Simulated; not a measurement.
# LiH (001) on SrIrO3(001): work function and capacitance, part 6 of 7

Wanted: Δφ, ε and EOT of LiH (001) on SrIrO3(001).

Plane-wave DFT, LDA, built-in PAW (the session's first sound run).

So far, work function, upper face (eV): step 2 (the bare metal) 5.35; step 3 (19 atoms, units 1) 4.48; step 8 (23 atoms, units 2) 3.56; step 13 (27 atoms, units 3) 3.80.

## Step 17: Relaxing in the field, 27 atoms, units 3, field -0.1 V/Å

The opposite sign, again from the field-free geometry; the difference of the two cancels what relaxes without a field.

Contents of input.yaml:

```yaml
crystal:
  lattice:
    - [4.0800000039, 0.0, 0.0]
    - [0.0, 4.0800000039, 0.0]
    - [0.0, 0.0, 33.7024718662]
  atoms:
    - { symbol: Sr, position: [0.0, 0.0, 0.2670427272] }
    - { symbol: O, position: [0.5, 0.5, 0.2670427272] }
    - { symbol: Ir, position: [0.5, 0.5, 0.3241451967] }
    - { symbol: O, position: [0.0, 0.5, 0.3241451967] }
    - { symbol: O, position: [0.5, 0.0, 0.3241451967] }
    - { symbol: Sr, position: [0.0, 0.0, 0.381880119] }
    - { symbol: O, position: [0.5, 0.5, 0.3805080937] }
    - { symbol: Ir, position: [0.5, 0.5, 0.4362500533] }
    - { symbol: O, position: [0.0, 0.5, 0.4327401848] }
    - { symbol: O, position: [0.5, 0.0, 0.4327401848] }
    - { symbol: Sr, position: [0.0, 0.0, 0.4969833039] }
    - { symbol: O, position: [0.5, 0.5, 0.4916162994] }
    - { symbol: Ir, position: [0.5, 0.5, 0.5517446297] }
    - { symbol: O, position: [0.0, 0.5, 0.5420748764] }
    - { symbol: O, position: [0.5, 0.0, 0.5420748764] }
    - { symbol: Li, position: [0.5, 0.0, 0.5992970986] }
    - { symbol: Li, position: [0.0, 0.5, 0.5992970986] }
    - { symbol: H, position: [0.5, 0.5, 0.5997447008] }
    - { symbol: H, position: [0.0, 0.0, 0.6075019766] }
    - { symbol: Li, position: [0.5, 0.5, 0.6645215089] }
    - { symbol: Li, position: [0.0, 0.0, 0.6603493057] }
    - { symbol: H, position: [0.5, 0.0, 0.6611330779] }
    - { symbol: H, position: [0.0, 0.5, 0.6611330779] }
    - { symbol: Li, position: [0.5, 0.0, 0.7180346868] }
    - { symbol: Li, position: [0.0, 0.5, 0.7180346868] }
    - { symbol: H, position: [0.5, 0.5, 0.7196469841] }
    - { symbol: H, position: [0.0, 0.0, 0.7197236159] }
kpoints:
  mp_grid: { grid: [8, 8, 1] }
hamiltonian:
  xc: lda
scf:
  occupations: { method: fermi_dirac, width: 0.1 }
  convergence: { dr2_threshold: 1.0e-10 }
efield:
  axis: 3
  dipole_correction: true
  ramp_position: 0.97
  ramp_width: 0.06
  amplitude: -0.1
relax:
  f_tol: 0.001
  max_steps: 60
  constraints: [{ sites: [0, 1, 2, 3, 4] }]
output:
  write_potential: true
  write_density: true
  volumetric_format: npy
```

Launch:

```
$ dft run input.yaml --threads 4 --pin off --max-ram 12288MiB --backend cpu --events-out ev --progress --plain --runs-dir out
```

Numbers of over 12 decimals in the logs are rounded to 6 here.

Output:

```text
[...]
Crystal: 27 atoms, lattice volume = 561.025 Å³
Basis set: ecut = 420 eV, 11009 PW (Γ)
Bands: 107, of which v1, the nominal top of the filled ones, is band 80 counted from 1 (79 counted from 0)
Symmetry: 8 space group operations
[...]
k-points: 15 of 64
[...]
- { symbol: H, position: [0, 0.0, 0.607571] }
    - { symbol: Li, position: [0.500000, 0.500000, 0.664434] }
    - { symbol: Li, position: [0, 0.0, 0.660336] }
    - { symbol: H, position: [0.500000, 0.0, 0.661226] }
    - { symbol: H, position: [0, 0.500000, 0.661226] }
    - { symbol: Li, position: [0.500000, 0.0, 0.717958] }
    - { symbol: Li, position: [0, 0.500000, 0.717958] }
    - { symbol: H, position: [0.500000, 0.500000, 0.719731] }
    - { symbol: H, position: [0, 0.0, 0.719930] }
[key lines of the parts left out:]
SCF converged after 9 iterations
Free energy (F): -51629.933106 eV
Fermi energy:    3.157982 eV
Dipole field:    D = -0.116968 V/Å  (p = -0.362651 e·Å, saw-weighted, corrected)
```

It took 4.1 min on 4 threads of Arm Neoverse V1, shared host; peak memory 1.8 GiB; 16 min of CPU time.

The relaxation took 7 steps and lowered the energy by 3.9e-4 eV; the largest force on the free atoms ends at 2.4e-4 eV/Å.

The dipole is -0.363 e·Å.

## Step 18: Film on the metal, relaxed, 35 atoms, units 5

System of this step: 5 units of LiH (001) on SrIrO3(001). The cell holds 35 atoms: 3 Sr, 9 O, 3 Ir, 10 Li and 10 H. Its edges and angles: a = 4.080 Å, b = 4.080 Å, c = 37.782 Å, α = 90.0°, β = 90.0°, γ = 90.0°. Regions: metal, 15 atoms (3 Sr, 9 O and 3 Ir); film, 20 atoms (10 Li and 10 H). Vacuum lies along c.

The next thickness, treated alike, to see whether the work function has settled and what the added layers screen.

Contents of input.yaml:

```yaml
crystal:
  lattice:
    - [4.0800000039, 0.0, 0.0]
    - [0.0, 4.0800000039, 0.0]
    - [0.0, 0.0, 37.7824718662]
  atoms:
    - { symbol: Sr, position: [0.0, 0.0, 0.2382056958] }
    - { symbol: O, position: [0.5, 0.5, 0.2382056958] }
    - { symbol: Ir, position: [0.5, 0.5, 0.2891418648] }
    - { symbol: O, position: [0.0, 0.5, 0.2891418648] }
    - { symbol: O, position: [0.5, 0.0, 0.2891418648] }
    - { symbol: Sr, position: [0.0, 0.0, 0.3400780339] }
    - { symbol: O, position: [0.5, 0.5, 0.3400780339] }
    - { symbol: Ir, position: [0.5, 0.5, 0.3910142029] }
    - { symbol: O, position: [0.0, 0.5, 0.3910142029] }
    - { symbol: O, position: [0.5, 0.0, 0.3910142029] }
    - { symbol: Sr, position: [0.0, 0.0, 0.4419503719] }
    - { symbol: O, position: [0.5, 0.5, 0.4419503719] }
    - { symbol: Ir, position: [0.5, 0.5, 0.4928865409] }
    - { symbol: O, position: [0.0, 0.5, 0.4928865409] }
    - { symbol: O, position: [0.5, 0.0, 0.4928865409] }
    - { symbol: Li, position: [0.5, 0.0, 0.54582114] }
    - { symbol: Li, position: [0.0, 0.5, 0.54582114] }
    - { symbol: H, position: [0.5, 0.5, 0.54582114] }
    - { symbol: H, position: [0.0, 0.0, 0.54582114] }
    - { symbol: Li, position: [0.5, 0.5, 0.5998144311] }
    - { symbol: Li, position: [0.0, 0.0, 0.5998144311] }
    - { symbol: H, position: [0.5, 0.0, 0.5998144311] }
    - { symbol: H, position: [0.0, 0.5, 0.5998144311] }
    - { symbol: Li, position: [0.5, 0.0, 0.6538077221] }
    - { symbol: Li, position: [0.0, 0.5, 0.6538077221] }
    - { symbol: H, position: [0.5, 0.5, 0.6538077221] }
    - { symbol: H, position: [0.0, 0.0, 0.6538077221] }
    - { symbol: Li, position: [0.5, 0.5, 0.7078010131] }
    - { symbol: Li, position: [0.0, 0.0, 0.7078010131] }
    - { symbol: H, position: [0.5, 0.0, 0.7078010131] }
    - { symbol: H, position: [0.0, 0.5, 0.7078010131] }
    - { symbol: Li, position: [0.5, 0.0, 0.7617943042] }
    - { symbol: Li, position: [0.0, 0.5, 0.7617943042] }
    - { symbol: H, position: [0.5, 0.5, 0.7617943042] }
    - { symbol: H, position: [0.0, 0.0, 0.7617943042] }
kpoints:
  mp_grid: { grid: [8, 8, 1] }
hamiltonian:
  xc: lda
scf:
  occupations: { method: fermi_dirac, width: 0.1 }
  convergence: { dr2_threshold: 1.0e-09 }
efield:
  axis: 3
  dipole_correction: true
  ramp_position: 0.97
  ramp_width: 0.06
relax:
  f_tol: 0.005
  max_steps: 90
  constraints: [{ sites: [0, 1, 2, 3, 4] }]
output:
  write_potential: true
  write_density: true
  volumetric_format: npy
```

Output:

```text
[...]
Crystal: 35 atoms, lattice volume = 628.942 Å³
Basis set: ecut = 420 eV, 12287 PW (Γ)
Bands: 123, of which v1, the nominal top of the filled ones, is band 88 counted from 1 (87 counted from 0)
Symmetry: 8 space group operations
[...]
k-points: 15 of 64
[...]
- { symbol: H, position: [0, 0.0, 0.642019] }
    - { symbol: Li, position: [0.5, 0.5, 0.693276] }
    - { symbol: Li, position: [0, 0.0, 0.693048] }
    - { symbol: H, position: [0.5, 0.0, 0.692989] }
    - { symbol: H, position: [0, 0.5, 0.692989] }
    - { symbol: Li, position: [0.5, 0.0, 0.743053] }
    - { symbol: Li, position: [0, 0.5, 0.743053] }
    - { symbol: H, position: [0.5, 0.5, 0.744348] }
    - { symbol: H, position: [0, 0.0, 0.744338] }
[key lines of the parts left out:]
SCF converged after 11 iterations
Free energy (F): -52502.694111 eV
Fermi energy:    2.910318 eV
Dipole field:    D = -0.054078 V/Å  (p = -0.187961 e·Å, saw-weighted, corrected)
Work function:   Φ+ = 3.7769 eV   Φ− = 1.7337 eV
```

The job ended after 9.4 min (4 threads; peak memory 2.1 GiB).

Step by step:

| step | energy less that of the first step (eV) | largest force component (eV/Å) |
| --- | --- | --- |
| 1 | 0.0000 | 2.4030 |
| 2 | -0.6221 | 2.2384 |
| 3 | -0.6724 | 5.1394 |
| 4 | -1.0587 | 2.1908 |
| 5 | -1.2081 | 0.1771 |
| 6 | -1.2410 | 0.2407 |
| 7 | -1.2570 | 0.1340 |
| 8 | -1.2589 | 0.0336 |
| 9 | -1.2593 | 0.0229 |
| 10 | -1.2594 | 0.0089 |
| 11 | -1.2594 | 0.0028 |

Forces are held to the 8 operations that the run works with; a distortion that breaks them can't arise in this run.

The atoms that moved most (Å):

| atom | dx | dy | dz | length |
| --- | --- | --- | --- | --- |
| Li33 | 0.000 | 0.000 | -0.708 | 0.708 |
| Li32 | 0.000 | 0.000 | -0.708 | 0.708 |
| H35 | 0.000 | 0.000 | -0.660 | 0.660 |
| H34 | 0.000 | 0.000 | -0.659 | 0.659 |
| H31 | 0.000 | 0.000 | -0.560 | 0.560 |
| H30 | 0.000 | 0.000 | -0.560 | 0.560 |
| Li29 | 0.000 | 0.000 | -0.557 | 0.557 |
| Li28 | 0.000 | 0.000 | -0.549 | 0.549 |

Running mean over 3.849 and then 2.04 Å of the planar mean; the ramp of the sawtooth is left out. Table of electron's electrostatic potential energy less the Fermi level by z:

```
z (Å)  electron's electrostatic potential energy less the Fermi level (eV)
    4                                                                 1.72
    5                                                                 1.67
    6                                                                 1.23
    7                                                               -0.759
    8                                                                -3.27
    9                                                                -5.73
   10                                                                -7.58
   11                                                                -7.88
   12                                                                -8.02
   13                                                                -8.06
   14                                                                -7.81
   15                                                                -7.61
   16                                                                -7.55
   17                                                                -7.42
   18                                                                -6.87
   19                                                                -5.41
   20                                                                -3.40
   21                                                                -1.88
   22                                                                -1.18
   23                                                                -1.19
   24                                                                -1.31
   25                                                                -1.32
   26                                                                -1.31
   27                                                                -1.13
   28                                                               -0.173
   29                                                                 1.11
   30                                                                 2.42
   31                                                                 3.48
   32                                                                 3.75
   33                                                                 3.78
   34                                                                 3.78
```

The relaxation took 11 steps and lowered the energy by 1.3 eV; the largest force on the free atoms ends at 0.0028 eV/Å.

By hand: a sheet of dipoles makes a step −p/(ε₀A) in the electron's potential. With e/ε₀ = 180.95 V·Å, p = -0.1880 e·Å and A = 16.65 Å², that is −180.95 × (-0.1880) / 16.65 = +2.043 eV, and the two vacuum levels of the run differ by +2.043 eV.

The work function is now 3.78 eV, -1.58 eV from the bare metal.

## Step 19: Atoms held, 35 atoms, units 5, field 0.1 V/Å

Contents of input.yaml:

```yaml
crystal:
  lattice:
    - [4.0800000039, 0.0, 0.0]
    - [0.0, 4.0800000039, 0.0]
    - [0.0, 0.0, 37.7824718662]
  atoms:
    - { symbol: Sr, position: [0.0, 0.0, 0.2382056958] }
    - { symbol: O, position: [0.5, 0.5, 0.2382056958] }
    - { symbol: Ir, position: [0.5, 0.5, 0.2891418648] }
    - { symbol: O, position: [0.0, 0.5, 0.2891418648] }
    - { symbol: O, position: [0.5, 0.0, 0.2891418648] }
    - { symbol: Sr, position: [0.0, 0.0, 0.3406359146] }
    - { symbol: O, position: [0.5, 0.5, 0.3394163499] }
    - { symbol: Ir, position: [0.5, 0.5, 0.3891364916] }
    - { symbol: O, position: [0.0, 0.5, 0.3860171617] }
    - { symbol: O, position: [0.5, 0.0, 0.3860171617] }
    - { symbol: Sr, position: [0.0, 0.0, 0.4433117519] }
    - { symbol: O, position: [0.5, 0.5, 0.4385225767] }
    - { symbol: Ir, position: [0.5, 0.5, 0.4921544216] }
    - { symbol: O, position: [0.0, 0.5, 0.483527148] }
    - { symbol: O, position: [0.5, 0.0, 0.483527148] }
    - { symbol: Li, position: [0.5, 0.0, 0.5345531842] }
    - { symbol: Li, position: [0.0, 0.5, 0.5345531842] }
    - { symbol: H, position: [0.5, 0.5, 0.5349878914] }
    - { symbol: H, position: [0.0, 0.0, 0.5417933257] }
    - { symbol: Li, position: [0.5, 0.5, 0.5930069993] }
    - { symbol: Li, position: [0.0, 0.0, 0.5889591834] }
    - { symbol: H, position: [0.5, 0.0, 0.5899997518] }
    - { symbol: H, position: [0.0, 0.5, 0.5899997518] }
    - { symbol: Li, position: [0.5, 0.0, 0.641902147] }
    - { symbol: Li, position: [0.0, 0.5, 0.641902147] }
    - { symbol: H, position: [0.5, 0.5, 0.642157381] }
    - { symbol: H, position: [0.0, 0.0, 0.6420187376] }
    - { symbol: Li, position: [0.5, 0.5, 0.6932756457] }
    - { symbol: Li, position: [0.0, 0.0, 0.6930482998] }
    - { symbol: H, position: [0.5, 0.0, 0.6929885001] }
    - { symbol: H, position: [0.0, 0.5, 0.6929885001] }
    - { symbol: Li, position: [0.5, 0.0, 0.7430529073] }
    - { symbol: Li, position: [0.0, 0.5, 0.7430529073] }
    - { symbol: H, position: [0.5, 0.5, 0.7443475575] }
    - { symbol: H, position: [0.0, 0.0, 0.7443382046] }
kpoints:
  mp_grid: { grid: [8, 8, 1] }
hamiltonian:
  xc: lda
scf:
  occupations: { method: fermi_dirac, width: 0.1 }
  convergence: { dr2_threshold: 1.0e-10 }
efield:
  axis: 3
  dipole_correction: true
  ramp_position: 0.97
  ramp_width: 0.06
  amplitude: 0.1
output:
  write_potential: true
  write_density: true
  volumetric_format: npy
```

Output:

```text
[...]
Crystal: 35 atoms, lattice volume = 628.942 Å³
Basis set: ecut = 420 eV, 12287 PW (Γ)
Bands: 123, of which v1, the nominal top of the filled ones, is band 88 counted from 1 (87 counted from 0)
Symmetry: 8 space group operations
[...]
k-points: 15 of 64
[...]
k-point 0: bands = [... 84 lower, 1.8637, 1.9826, 2.1264, 2.1376, 2.4198, 2.7571, 2.7571, 2.8099, ... 31 higher]
  k-point 1: bands = [... 84 lower, 1.6891, 1.9528, 2.1232, 2.5772, 2.6189, 2.7480, 2.7761, 3.0221, ... 31 higher]
  k-point 2: bands = [... 84 lower, 1.7934, 1.7975, 1.9620, 2.6935, 2.7286, 2.8642, 3.0549, 3.4430, ... 31 higher]
  k-point 14: bands = [... 84 lower, 2.8966, 3.0839, 3.2070, 3.2070, 3.2653, 4.5380, 5.8320, 5.8320, ... 31 higher]
[key lines of the parts left out:]
SCF converged after 28 iterations
Free energy (F): -52502.685396 eV
Fermi energy:    2.775919 eV
Dipole field:    D = 0.004443 V/Å  (p = 0.015444 e·Å, saw-weighted, corrected)
```

Elapsed: 2.2 min, on 4 threads; peak memory 2.4 GiB; 8.6 min of CPU time.

The dipole is 0.0154 e·Å.

## Step 20: Single point, 35 atoms, units 5, field -0.1 V/Å

input.yaml, as its differences from that of step 19:

```diff
@@ -53,3 +53,3 @@
   ramp_width: 0.06
-  amplitude: 0.1
+  amplitude: -0.1
 output:
```

Output:

```text
[...]
Crystal: 35 atoms, lattice volume = 628.942 Å³
Basis set: ecut = 420 eV, 12287 PW (Γ)
Bands: 123, of which v1, the nominal top of the filled ones, is band 88 counted from 1 (87 counted from 0)
Symmetry: 8 space group operations
[...]
k-points: 15 of 64
[...]
k-point 0: bands = [... 84 lower, 1.9535, 2.0822, 2.2877, 2.3857, 2.3967, 3.0141, 3.0141, 3.0600, ... 31 higher]
  k-point 1: bands = [... 84 lower, 1.9422, 1.9930, 2.0824, 2.8384, 2.8773, 3.0050, 3.0350, 3.4345, ... 31 higher]
  k-point 2: bands = [... 84 lower, 1.9606, 2.0453, 2.1332, 2.9520, 2.9856, 3.1233, 3.3144, 3.6944, ... 31 higher]
  k-point 14: bands = [... 84 lower, 3.1549, 3.3415, 3.4648, 3.4648, 3.5180, 4.7585, 6.1171, 6.1171, ... 31 higher]
[key lines of the parts left out:]
SCF converged after 27 iterations
Free energy (F): -52502.722654 eV
Fermi energy:    3.034235 eV
Dipole field:    D = -0.109723 V/Å  (p = -0.381370 e·Å, saw-weighted, corrected)
```

Elapsed: 2.2 min, on 4 threads; peak memory 2.4 GiB; 8.5 min of CPU time.

The dipole is -0.381 e·Å.

## Step 21: Field on, atoms free, 35 atoms, units 5, field 0.1 V/Å

The same pair of relaxations in the field for this thickness.

input.yaml, as its differences from that of step 20:

```diff
@@ -53,3 +53,7 @@
   ramp_width: 0.06
-  amplitude: -0.1
+  amplitude: 0.1
+relax:
+  f_tol: 0.001
+  max_steps: 60
+  constraints: [{ sites: [0, 1, 2, 3, 4] }]
 output:
```

Output:

```text
[...]
Crystal: 35 atoms, lattice volume = 628.942 Å³
Basis set: ecut = 420 eV, 12287 PW (Γ)
Bands: 123, of which v1, the nominal top of the filled ones, is band 88 counted from 1 (87 counted from 0)
Symmetry: 8 space group operations
[...]
k-points: 15 of 64
[...]
- { symbol: H, position: [0.5, 0.5, 0.642101] }
    - { symbol: H, position: [0, 0.0, 0.641920] }
    - { symbol: Li, position: [0.5, 0.5, 0.693325] }
    - { symbol: Li, position: [0.0, 0.0, 0.693088] }
    - { symbol: H, position: [0.5, 0.0, 0.692921] }
    - { symbol: H, position: [0, 0.5, 0.692921] }
    - { symbol: Li, position: [0.5, 0.0, 0.743124] }
    - { symbol: Li, position: [0, 0.5, 0.743124] }
    - { symbol: H, position: [0.5, 0.5, 0.744227] }
    - { symbol: H, position: [0, 0.0, 0.744208] }
[key lines of the parts left out:]
SCF converged after 10 iterations
Free energy (F): -52502.685919 eV
Fermi energy:    2.813679 eV
Dipole field:    D = 0.007358 V/Å  (p = 0.025575 e·Å, saw-weighted, corrected)
```

Wall time 4.6 min (4 threads); peak memory 2.1 GiB; 18 min of CPU time.

The relaxation took 5 steps and lowered the energy by 5.2e-4 eV; the largest force on the free atoms ends at 6.5e-4 eV/Å.

The dipole is 0.0256 e·Å.

## Step 22: Field on, atoms free, 35 atoms, units 5, field -0.1 V/Å

The opposite sign, again from the field-free geometry; the difference of the two cancels what relaxes without a field.

input.yaml, as its differences from that of step 21:

```diff
@@ -53,3 +53,3 @@
   ramp_width: 0.06
-  amplitude: 0.1
+  amplitude: -0.1
 relax:
```

Output:

```text
[...]
Crystal: 35 atoms, lattice volume = 628.942 Å³
Basis set: ecut = 420 eV, 12287 PW (Γ)
Bands: 123, of which v1, the nominal top of the filled ones, is band 88 counted from 1 (87 counted from 0)
Symmetry: 8 space group operations
[...]
k-points: 15 of 64
[...]
- { symbol: H, position: [0.5, 0.5, 0.642232] }
    - { symbol: H, position: [0, 0.0, 0.642142] }
    - { symbol: Li, position: [0.5, 0.5, 0.693246] }
    - { symbol: Li, position: [0, 0.0, 0.693029] }
    - { symbol: H, position: [0.5, 0.0, 0.693080] }
    - { symbol: H, position: [0, 0.5, 0.693080] }
    - { symbol: Li, position: [0.5, 0.0, 0.743015] }
    - { symbol: Li, position: [0, 0.5, 0.743015] }
    - { symbol: H, position: [0.5, 0.5, 0.744502] }
    - { symbol: H, position: [0, 0.0, 0.744503] }
[key lines of the parts left out:]
SCF converged after 10 iterations
Free energy (F): -52502.723240 eV
Fermi energy:    2.989803 eV
Dipole field:    D = -0.113067 V/Å  (p = -0.392993 e·Å, saw-weighted, corrected)
```

The job ended after 4.7 min (4 threads; peak memory 2.1 GiB).

The relaxation took 5 steps and lowered the energy by 5.9e-4 eV; the largest force on the free atoms ends at 4.2e-4 eV/Å.

The dipole is -0.393 e·Å.

## Step 23: Work function against thickness

This step: plane-wave DFT, LDA, built-in PAW; work function against the film's thickness.

The runs are now put side by side.

Work function, upper face against units of the film:

```csv
units of the film,"work function, upper face (eV)"
0.00,5.35
1.00,4.48
2.00,3.56
3.00,3.80
5.00,3.78
```

The dipole along the normal by units of the film:

```
units of the film  dipole along the normal (e·Å)
             0.00                         -0.329
             1.00                         -0.252
             2.00                         -0.168
             3.00                         -0.190
             5.00                         -0.188
```

(Continued in part 7 of 7.)

[Logs are printed without paths, hosts, clocks, repeated set-up lines and the standing remarks that a program may print on its own settings, such as how far it seeks lower states.]

[Hosts, paths, dates, database ids (printed as entryN), source tags and the programs' standing remarks are cut or masked in the printed files.]

[Maps of the electrostatic potential energy from the program leave out the sawtooth potential of an applied field or a dipole correction, so their vacuum need not be flat; planar profiles and work functions include it.]
